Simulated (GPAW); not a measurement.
# Calculated records

Ballistic transport through a B chain with a P atom on top of one atom, cheap and dear. The cell holds 14 atoms: 13 B and 1 P. Cell: a = 9.000 Å, b = 9.000 Å, c = 20.150 Å, α = 90.0°, β = 90.0°, γ = 90.0°. Regions: left lead, 6 atoms (6 B); channel, 2 atoms (1 B and 1 P); right lead, 6 atoms (6 B). Vacuum lies along a and b. The structure is stacked along c, and the current runs across the ab planes. The calculation used GPAW LCAO, PAW setups; Landauer transmission from Green's functions with principal layers (ASE), zero bias (and 1 further level or step) in GPAW 26.7.0, with DZP basis, PBE, grid spacing 0.2 Å, smearing width 0.1 eV, energies (-2, 2, 0.05) eV, broadening 0.0001 eV, 1×1×4 SCF mesh, 18 k-points along the leads, period 6.2 Å, temperature 200 K, bias (0.1, 0.2, 0.5, 1, 1.5, 2) V in one of its runs. The conductance is 1.16 G₀ and the transmission at the Fermi level, mean of the spins is 1.17. The thermopower is about 0 (under 1.5 μV/K). It took 6 runs, 2.6 min in all on 1 thread of Arm Neoverse V1, shared host (the runs of this entry). In the dzp basis the junction conducts 1.16 G₀ at 200 K, with T = 1.17 a spin at the Fermi level; the szp basis reaches that conductance within 10 %. At the Fermi level two eigenchannels carry the current (0.65 and 0.52). The geometry was built from estimated bond lengths and not relaxed, so the numbers describe this model structure. The currents use the zero-bias T(E) throughout, which holds only while the bias is small against the distance to the nearest feature.

[Hosts, paths, dates, database ids (printed as entryN), source tags and the programs' standing remarks are cut or masked in the printed files.]
